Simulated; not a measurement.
# What VInS3 in P4/mbm, a phase reached by a soft mode distorts into

Which phase does VInS3 in P4/mbm, a phase reached by a soft mode fall into along its unstable mode, and how much energy does it gain?

Program: an electronic-structure code. Level of theory: DFT PBEsol, scalar-relativistic, plane waves, PAW; PAW set soft_1. Results are calculated unless marked as measured.

The structure was built from a prototype and need not be the compound's stable phase.

## (1) Starting point

Symmetry: P4/mbm, No. 127, tetragonal system. The conventional cell has a = 5.996 Å, b = 5.996 Å, c = 4.991 Å, α = 90.00°, β = 90.00°, γ = 90.00°. Nearest to In lie 8 S at 2.84 to 3.00 Å. V has 6 S at 2.26 to 2.50 Å nearest. S has 2 V at 2.26 Å and 2 In at 2.84 Å nearest. Nearest to S lie 2 V at 2.50 Å and 4 In at 3.00 Å. Farther neighbours and most contacts between anions are not listed.

## (2) Zone-centre response

This phase was reached earlier by freezing in an unstable mode of a structure of higher symmetry and relaxing. Its zone-centre modes can show that it is still unstable.

File input.yaml:

```yaml
crystal:
  lattice:
    - [5.9955298669, 0.0, 0.0]
    - [0.0, 5.9955298669, 0.0]
    - [0.0, 0.0, 4.991271198]
  atoms:
    - { symbol: In, position: [0.5, 0.0, 0.0] }
    - { symbol: In, position: [0.0, 0.5, 0.0] }
    - { symbol: V, position: [0.0, 0.0, 0.5] }
    - { symbol: V, position: [0.5, 0.5, 0.5] }
    - { symbol: S, position: [0.1586830546, 0.6586830546, 0.5] }
    - { symbol: S, position: [0.8413169454, 0.3413169454, 0.5] }
    - { symbol: S, position: [0.3413169454, 0.1586830546, 0.5] }
    - { symbol: S, position: [0.6586830546, 0.8413169454, 0.5] }
    - { symbol: S, position: [0.0, 0.0, 0.0] }
    - { symbol: S, position: [0.5, 0.5, 0.0] }
kpoints:
  mp_grid: { grid: [6, 6, 8] }
hamiltonian:
  xc: pbesol
  pseudopotentials: { kind: paw, paw: { folder: soft_1 }, xc_functional: pbe }
scf:
  occupations: { method: methfessel_paxton, width: 0.2 }
output:
  eigenvalues: true
phonons:
  method: dfpt
```

Run with:

```bash
> dft run input.yaml --threads 4 --pin off --max-ram 16384MiB --backend cpu --events-out ev --progress --plain --runs-dir out
```

Numbers of over 12 decimals in the logs are rounded to 6 here.

Output:

```text
zone centre: on kpoints.mp_grid the ground state, and the responses unless they are solved on pairs of k-points, stand on 100 of the mesh's 288 k-points, reduced under 2 symmetry operations, with k and −k counted as one. Each operation leaves every solved displacement unchanged or reverses it
Engine: dft, aarch64-unknown-linux-gnu
Pseudopotentials: kind: paw
Pseudopotential: In, paw, valence charge 13, recommended cutoff 420 eV (normal), soft_1/In.paw
Pseudopotential: V, paw, valence charge 13, recommended cutoff 420 eV (normal), soft_1/V.paw
Pseudopotential: S, paw, valence charge 6, recommended cutoff 420 eV (normal), soft_1/S.paw
Functional definition: PBEsol
  exchange = pbesol_x
  correlation = pbesol_c
Crystal: 10 atoms, lattice volume = 179.418 Å³
Basis set: ecut = 420 eV, 3477 PW (Γ), exchange–correlation on 96×96×72 points (8 copies of the dense FFT grid, shifted against one another)
Bands: 54, of which v1, the nominal top of the filled ones, is band 44 counted from 1 (43 counted from 0)
Symmetry: 16 space group operations
k-points: 100 of 288 (irreducible under 2 space group operations, time reversal used)
Non-local potential: In, projectors of the file, l = 0: 2, l = 1: 2, l = 2: 2, l = 3: 1
Non-local potential: V, projectors of the file, l = 0: 3, l = 1: 2, l = 2: 3, l = 3: 1
Non-local potential: S, projectors of the file, l = 0: 2, l = 1: 2, l = 2: 1
PAW form: soft (Blöchl's): semilocal exchange-correlation on the pseudo side does not see the compensation charge
PAW frozen core: In, regenerated for the run's functional, and the local potential with it (the file was generated under x = pbe(κ = 0.804, μ = 0.219515), c = pbe(β = 0.066725))
PAW frozen core: V, regenerated for the run's functional, and the local potential with it (the file was generated under x = pbe(κ = 0.804, μ = 0.219515), c = pbe(β = 0.066725))
PAW frozen core: S, regenerated for the run's functional, and the local potential with it (the file was generated under x = pbe(κ = 0.804, μ = 0.219515), c = pbe(β = 0.066725))
PAW one-centre angular grid: In, 590 points (default); XC on 64 Gauss nodes
PAW one-centre angular grid: V, 590 points (default); XC on 64 Gauss nodes
PAW one-centre angular grid: S, 110 points (default); XC on 64 Gauss nodes
Initial density: superposition of atomic densities (chi_scale 0.1, normalization cell, long waves kept (reshape's long-wave potential 0.01 eV rms))
Initial wavefunctions: pseudopotential atomic-orbital guess
Functional: x = pbesol(κ = 0.804, μ = 0.123457), c = pbesol(β = 0.046)
SCF iter   1: F=—  HF=-22141.127013 eV  |F-HF|=—  |Δ(HF+E_count)|=         —  Δρ=1.40e-1  dr2=6.34e1  ethr=3.10e-3  ⟨swp⟩=7.4  Hψ=22594  notcnv=0
preconditioner: auto → Kerker (q_TF=auto, 2.423 Å⁻¹)  [metal: Δε(μ)=0.010 eV  Ē_g=8.983 eV  σ=0.200 eV  W_gap=0.04  n_scr=38 (ndim 8)  ℏωp=23.5 eV  f_vac=0.000  D(μ)=7.22/eV (n_scr^D=64)]
SCF iter   2: F=—  HF=-22137.927646 eV  |F-HF|=—  |Δ(HF+E_count)|=    3.20e0  S|Δr|=    0.00e0  Δρ=7.06e-2  dr2=1.84e1  ethr=3.10e-3  ⟨swp⟩=2.8  Hψ=7600  notcnv=0  defer=171
SCF iter   3: F=—  HF=-22136.424111 eV  |F-HF|=—  |Δ(HF+E_count)|=    1.50e0  S|Δr|=    0.00e0  Δρ=9.00e-3  dr2=2.82e-1  ethr=3.10e-3  ⟨swp⟩=2.7  Hψ=8338  notcnv=0  defer=168
SCF iter   4: F=—  HF=-22136.412671 eV  |F-HF|=—  |Δ(HF+E_count)|=   1.14e-2  S|Δr|=    0.00e0  Δρ=3.13e-3  dr2=1.73e-2  ethr=3.20e-4  ⟨swp⟩=1.6  Hψ=6472  notcnv=0  defer=138
SCF iter   5: F=—  HF=-22136.411635 eV  |F-HF|=—  |Δ(HF+E_count)|=   1.04e-3  S|Δr|=    0.00e0  Δρ=8.02e-4  dr2=2.25e-3  ethr=1.96e-5  ⟨swp⟩=2.2  Hψ=7448  notcnv=0  defer=138
SCF iter   6: F=—  HF=-22136.411296 eV  |F-HF|=—  |Δ(HF+E_count)|=   3.39e-4  S|Δr|=    0.00e0  Δρ=2.65e-4  dr2=2.64e-4  ethr=2.56e-6  ⟨swp⟩=2.5  Hψ=8679  notcnv=0  defer=138
SCF iter   7: F=—  HF=-22136.411230 eV  |F-HF|=—  |Δ(HF+E_count)|=   6.58e-5  S|Δr|=    0.00e0  Δρ=7.54e-5  dr2=1.58e-5  ethr=3.00e-7  ⟨swp⟩=2.6  Hψ=9677  notcnv=0  defer=138
SCF iter   8: F=—  HF=-22136.411227 eV  |F-HF|=—  |Δ(HF+E_count)|=   2.94e-6  S|Δr|=    0.00e0  Δρ=2.42e-5  dr2=1.67e-6  ethr=1.80e-8  ⟨swp⟩=2.1  Hψ=8438  notcnv=0  defer=138
SCF iter   9: F=—  HF=-22136.411217 eV  |F-HF|=—  |Δ(HF+E_count)|=   1.03e-5  S|Δr|=    0.00e0  Δρ=9.19e-6  dr2=1.51e-7  ethr=1.90e-9  ⟨swp⟩=2.0  Hψ=8887  notcnv=0  defer=138
SCF iter  10: F=—  HF=-22136.411217 eV  |F-HF|=—  |Δ(HF+E_count)|=   1.66e-8  S|Δr|=    0.00e0  Δρ=2.06e-6  dr2=9.60e-9  ethr=1.71e-10  ⟨swp⟩=2.0  Hψ=8846  notcnv=0  defer=138
SCF iter  11: F=—  HF=-22136.411217 eV  |F-HF|=—  |Δ(HF+E_count)|=  8.48e-10  S|Δr|=    0.00e0  Δρ=4.66e-7  dr2=5.38e-10  ethr=1.09e-11  ⟨swp⟩=2.6  Hψ=9577  notcnv=0  defer=138
SCF iter  12: F=—  HF=-22136.411217 eV  |F-HF|=—  |Δ(HF+E_count)|=  7.28e-12  S|Δr|=    0.00e0  Δρ=1.38e-7  dr2=3.55e-11  ethr=1.00e-12  ⟨swp⟩=1.4  Hψ=6010  notcnv=0  defer=138
SCF iter  13: F=-22136.411217 eV  HF=-22136.411217 eV  |F-HF|=0.00e0  |Δ(HF+E_count)|=  7.28e-12  S|Δr|=    0.00e0  Δρ=2.75e-8  dr2=1.52e-12  ethr=1.00e-12  ⟨swp⟩=12.6  Hψ=29528  notcnv=0
SCF 1 converged in 13 iterations: F = -22136.411217 eV  dr2 = 1.52e-12
  greatest PAW one-centre occupation: 1.000 electrons in one spin orbital (limit 2), on the V atom at site 3 (counted from 0), in its partial waves of l = 0
DFPT response loops at Γ: preconditioner auto → Kerker (q_TF=auto, 2.423 Å⁻¹) (partly filled bands, converged f_vac=0.000); β = 1.00, the filter's whole step (`scf.mixing.beta` (0.50) is not read by the response loops under this deck's `scf.mixing.preconditioner`; to damp them name `kerker` or `kerker_dos`, under which they read `scf.mixing.beta`, and type it under 1.00, their step now; both keys bind the ground state too); Broyden in place of MSR1
SCF converged after 13 iterations
Stability not checked: this state was not tested for a lower state beside it, because cold or Methfessel-Paxton smearing, or corrected tetrahedra, fill the levels in a way that the test cannot read (fill_not_monotonic; see scf.lower_state_search)
Free energy (F): -22136.411217 eV
Harris-Foulkes:  -22136.411217 eV  (|F-HF|=0.00e0)
Internal energy: -22136.423248 eV  (E = F + TS)
E sigma→0 (E₀):  -22136.414225 eV
Entropy (-TS):   0.012031 eV (1.203 meV/atom)
Fermi energy:    10.016329 eV
--- Per-component energies (eV) ---
  E_band       = -411.631061
  E_kinetic    = 1660.853205
  E_local      = -5551.485748  (includes V_loc(G=0)·N_el)
  E_nonlocal   = 1031.338455
  E_hartree    = 2222.101972
  E_xc         = -1042.799824
  E_vxc        = -968.530506  (∫ρ·V_xc dr)
  E_paw        = -14022.550162  (= ΣΔE_a)
  E_vpaw       = -1028.012748  (= ΣTr[D̂ρ^β])
  E_aug_tail   = 0.002273  (compensation charges beyond the density's cutoff)
  E_ewald      = -6435.026281
  E_core_change = 1.142862  (= ΣΔE_core)
  E_smearing   = 0.012031  (= −TS)
  E_closure    = -0.000000  (closes the sum)
  Σ components = -22136.411217   (vs F -22136.411217, Δ=0.00e0)
--- Band table (eV; the first three rows and the last of 100) ---
  k-point 0: bands = [... 40 lower, 8.0862, 8.5125, 9.3699, 9.3699, 9.6284, 10.0490, 10.3267, 10.3267, ... 6 higher]
  k-point 1: bands = [... 40 lower, 8.3447, 8.6971, 9.6297, 9.6379, 9.6379, 10.0488, 10.3421, 10.3421, ... 6 higher]
  k-point 2: bands = [... 40 lower, 9.2168, 9.2604, 9.6328, 10.0481, 10.0928, 10.0928, 10.3816, 10.3816, ... 6 higher]
  k-point 99: bands = [... 40 lower, 8.6942, 8.6942, 9.7848, 9.7848, 10.7346, 10.7346, 10.9823, 10.9823, ... 6 higher]
--- Phonons (Γ-DFPT): 8 representative perturbations + reference, on 100 of 288 k-points (Σ response iterations 26) ---
  k mesh reduced under 2 symmetry operations, with k and −k counted as one. Each operation leaves every solved displacement unchanged or reverses it
  ASR residual: 6.905e-5 → 0.000e0 eV/Å²; symmetrization residual: 1.742e-5 eV/Å²
  ASR residual per site (eV/Å²): 2.89e-5 2.89e-5 3.57e-5 3.57e-5 3.25e-5 3.25e-5 3.25e-5 3.25e-5 6.91e-5 6.91e-5
  Γ frequencies (cm⁻¹): -135.37 -1.35 -1.35 0.00 0.00 0.00 33.64 44.92 44.92 69.47 103.82 103.82 113.77 127.97 127.97 150.75 150.75 168.74 206.82 216.62 216.62 228.52 276.85 282.29 286.92 286.92 338.43 338.43 361.62 433.43
  non-analytic LO–TO correction: not included (Born effective charges unavailable; polar crystals: no LO–TO splitting at Γ)
```

Wall time 5.8 min (4 threads of Arm Neoverse V1, shared host); peak memory 3.2 GiB; 23 min of CPU time.

Reading the cycles: dr2 is the Hartree energy of the density residual (eV), the measure of convergence; HF is the Harris–Foulkes estimate of the energy, which meets the free energy F at convergence.

This run has no spin polarisation, although V can carry a moment.

This step gave:

| Quantity | Value |
| --- | --- |
| volume per atom | 17.94 Å³ |
| gap on the k-mesh | 0 eV |
| sum-rule residual before enforcement | 6.91e-5 eV/Å² |
| point group | 4/mmm |
| highest optical mode at the zone centre (no LO-TO term) | 433.4 cm⁻¹ |
| lowest optical zone-centre mode | -135.4 cm⁻¹ |

Patterns of degenerate modes are one choice out of their space. The modes at Γ (shares of kinetic energy by element, %) (negative means imaginary):

| mode | frequency (cm⁻¹) | symmetry | In % | V % | S % |
| --- | --- | --- | --- | --- | --- |
| 1 | -135.4 | A1u | 0 | 76 | 24 |
| 2 | -1.4 | Eu | 76 | 7 | 17 |
| 3 | -1.4 | Eu | 76 | 7 | 17 |
| 4 | 0.0 | acoustic | 44 | 19 | 37 |
| 5 | 0.0 | acoustic | 44 | 19 | 37 |
| 6 | 0.0 | acoustic | 44 | 19 | 37 |
| 7 | 33.6 | A2u | 1 | 62 | 37 |
| 8 | 44.9 | Eu | 68 | 3 | 29 |
| 9 | 44.9 | Eu | 68 | 3 | 29 |
| 10 | 69.5 | B1u | 89 | 0 | 11 |
| 11 | 103.8 | Eu | 4 | 6 | 91 |
| 12 | 103.8 | Eu | 4 | 6 | 91 |
| 13 | 113.8 | A2u | 52 | 12 | 37 |
| 14 | 128.0 | Eu | 7 | 11 | 82 |
| 15 | 128.0 | Eu | 7 | 11 | 82 |
| 16 | 150.8 | Eg | 0 | 0 | 100 |
| 17 | 150.8 | Eg | 0 | 0 | 100 |
| 18 | 168.7 | A1u | 0 | 24 | 76 |
| 19 | 206.8 | B1u | 11 | 0 | 89 |
| 20 | 216.6 | Eu | 0 | 27 | 73 |
| 21 | 216.6 | Eu | 0 | 27 | 73 |
| 22 | 228.5 | A1g | 0 | 0 | 100 |
| 23 | 276.9 | A2u | 3 | 7 | 90 |
| 24 | 282.3 | B2g | 0 | 0 | 100 |
| 25 | 286.9 | Eu | 1 | 90 | 9 |
| 26 | 286.9 | Eu | 1 | 90 | 9 |
| 27 | 338.4 | Eu | 0 | 37 | 63 |
| 28 | 338.4 | Eu | 0 | 37 | 63 |
| 29 | 361.6 | B1g | 0 | 0 | 100 |
| 30 | 433.4 | A2g | 0 | 0 | 100 |

Displacements in mode 1 (-135.4 cm⁻¹), the largest set to 1:
```
In1  0.00  0.00  0.00
In2  0.00  0.00  0.00
V3   0.00  0.00  1.00
V4   0.00  0.00 -1.00
S5   0.00  0.00  0.00
S6   0.00  0.00  0.00
S7   0.00  0.00  0.00
S8   0.00  0.00  0.00
S9   0.00  0.00 -0.70
S10  0.00  0.00  0.70
```

Displacements in mode 8 (44.9 cm⁻¹), the largest set to 1:
```
In1 -0.03 -0.13  0.00
In2  0.99  1.00  0.00
V3  -0.29 -0.08  0.00
V4  -0.10 -0.28  0.00
S5  -0.29 -0.26  0.00
S6  -0.29 -0.26  0.00
S7  -0.31 -0.29  0.00
S8  -0.31 -0.29  0.00
S9  -0.69 -0.84  0.00
S10 -0.90 -0.61  0.00
```

Before it was imposed, the acoustic sum rule was missed by 6.9e-5 eV/Å². Small misses are needed for a sound result but don't prove that mesh and cutoff are converged. The lowest optical mode is imaginary, 135.4i cm⁻¹, so the energy falls along it.

## (3) The mode frozen in, largest atomic shift 0 Å

The mode followed lies at Γ with frequency 135.4i cm⁻¹, the softest among the wavevectors solved. At small amplitude the distorted cell has space group no. 90 by a symmetry search on the positions. The undistorted cell that holds it gives the zero of energy on the same k mesh.

Changes to input.yaml since step 2:

```diff
@@ -24,4 +24,4 @@
 output:
+  forces: true
+  stress: true
   eigenvalues: true
-phonons:
-  method: dfpt
```

Output:

```text
[...]
Crystal: 10 atoms, lattice volume = 179.418 Å³
Basis set: ecut = 420 eV, 3477 PW (Γ), exchange–correlation on 90×90×72 points (8 copies of the dense FFT grid, shifted against one another)
Bands: 54, of which v1, the nominal top of the filled ones, is band 44 counted from 1 (43 counted from 0)
Symmetry: 16 space group operations
[...]
k-points: 50 of 288
[...]
k-point 0: bands = [... 40 lower, 8.0862, 8.5126, 9.3698, 9.3698, 9.6284, 10.0491, 10.3267, 10.3267, ... 6 higher]
  k-point 1: bands = [... 40 lower, 8.3447, 8.6972, 9.6297, 9.6379, 9.6379, 10.0489, 10.3421, 10.3421, ... 6 higher]
  k-point 2: bands = [... 40 lower, 9.2168, 9.2604, 9.6328, 10.0481, 10.0928, 10.0928, 10.3816, 10.3816, ... 6 higher]
  k-point 49: bands = [... 40 lower, 8.6942, 8.6942, 9.7848, 9.7848, 10.7346, 10.7346, 10.9823, 10.9823, ... 6 higher]
[key lines of the parts left out:]
SCF converged after 10 iterations
Free energy (F): -22136.411217 eV
Fermi energy:    10.016334 eV
P = ⅓ Tr σ = 0.0014 GPa (0.014 kbar)
```

Wall time 9.5 s (4 threads); peak memory 0.76 GiB; 37 s of CPU time.

This step gave:

```yaml
pressure: 0.001401 GPa
energy_from_the_undistorted_cell: 0 meV/atom
```

The run ends at a pressure of 0.00 GPa, with forces up to 1.9e-4 eV/Å.

## (4) The mode frozen in, largest atomic shift 0.14 Å

The atoms are moved along the unstable eigenvector, the largest shift by 0.14 Å, with the cell fixed.

input.yaml, the sections that differ from step 3:

```yaml
crystal:
  lattice:
    - [5.9955298669, 0.0, 0.0]
    - [0.0, 5.9955298669, 0.0]
    - [0.0, 0.0, 4.991271198]
  atoms:
    - { symbol: In, position: [0.5, 0.0, 0.0] }
    - { symbol: In, position: [0.0, 0.5, 0.0] }
    - { symbol: V, position: [0.0, 0.0, 0.5280489668] }
    - { symbol: V, position: [0.5, 0.5, 0.4719510332] }
    - { symbol: S, position: [0.1586830546, 0.6586830546, 0.5] }
    - { symbol: S, position: [0.8413169454, 0.3413169454, 0.5] }
    - { symbol: S, position: [0.3413169454, 0.1586830546, 0.5] }
    - { symbol: S, position: [0.6586830546, 0.8413169454, 0.5] }
    - { symbol: S, position: [0.0, 0.0, -0.0196389348] }
    - { symbol: S, position: [0.5, 0.5, 0.0196389348] }
# kpoints, hamiltonian, scf, output: as in step 3
```

Output:

```text
[...]
Crystal: 10 atoms, lattice volume = 179.418 Å³
Basis set: ecut = 420 eV, 3477 PW (Γ), exchange–correlation on 90×90×72 points (8 copies of the dense FFT grid, shifted against one another)
Bands: 54, of which v1, the nominal top of the filled ones, is band 44 counted from 1 (43 counted from 0)
Symmetry: 8 space group operations
[...]
k-points: 50 of 288 (time reversal used)
[...]
k-point 0: bands = [... 40 lower, 8.0955, 8.2935, 9.4716, 9.4716, 9.6413, 10.0649, 10.3437, 10.3437, ... 6 higher]
  k-point 1: bands = [... 40 lower, 8.3728, 8.5856, 9.6448, 9.6990, 9.7058, 10.0656, 10.3517, 10.3712, ... 6 higher]
  k-point 2: bands = [... 40 lower, 9.1944, 9.2212, 9.6727, 10.0710, 10.1072, 10.1121, 10.4121, 10.4303, ... 6 higher]
  k-point 49: bands = [... 40 lower, 8.7168, 8.7168, 9.7647, 9.7647, 10.8260, 10.8260, 10.9681, 10.9681, ... 6 higher]
[key lines of the parts left out:]
SCF converged after 9 iterations
Free energy (F): -22136.446302 eV
Fermi energy:    9.984069 eV
P = ⅓ Tr σ = 1.6392 GPa (16.392 kbar)
```

Elapsed: 13 s, on 4 threads; peak memory 0.71 GiB; 53 s of CPU time.

This step gave:

```
pressure                         : 1.639 GPa
energy from the undistorted cell : -3.451 meV/atom
```

The energy, extrapolated to zero smearing, is -3.45 meV/atom against the undistorted cell.

The run ends at a pressure of 1.64 GPa, with forces up to 0.16 eV/Å.

## (5) Energy along the mode, all amplitudes (two of the runs are shown above)

An imaginary frequency means negative curvature, so the energy should fall and then rise again as anharmonic terms take over.

Numbers from this step:

- depth at the lowest point sampled: 3.451 meV/atom
- largest atomic shift at that point: 0.14 Å

Table of energy from the parent by largest atomic shift:

| largest atomic shift (Å) | energy from the parent (meV/atom) |
| --- | --- |
| 0.0000 | 0 |
| 0.0400 | -0.677 |
| 0.0800 | -2.23 |
| 0.1400 | -3.45 |
| 0.2200 | 8.56 |

Displacement at unit largest shift by atom:

| atom | x (Å) | y (Å) | z (Å) | size |
| --- | --- | --- | --- | --- |
| In1 | 0.00 | 0.00 | 0.00 | 0.00 |
| In2 | 0.00 | 0.00 | 0.00 | 0.00 |
| V3 | 0.00 | 0.00 | 1.00 | 1.00 |
| V4 | 0.00 | 0.00 | -1.00 | 1.00 |
| S5 | 0.00 | 0.00 | 0.00 | 0.00 |
| S6 | 0.00 | 0.00 | 0.00 | 0.00 |
| S7 | 0.00 | 0.00 | 0.00 | 0.00 |
| S8 | 0.00 | 0.00 | 0.00 | 0.00 |
| S9 | 0.00 | 0.00 | -0.70 | 0.70 |
| S10 | 0.00 | 0.00 | 0.70 | 0.70 |

The lowest of the steps tried is at 0.14 Å, 3.45 meV/atom below the parent; the bottom of the well need not coincide with a step.

[end of part 1 of 3]

[Logs are printed without paths, hosts, clocks, repeated set-up lines and the standing remarks that a program may print on its own settings, such as how far it seeks lower states.]

[Hosts, paths, dates, database ids (printed as entryN), source tags and the programs' standing remarks are cut or masked in the printed files.]
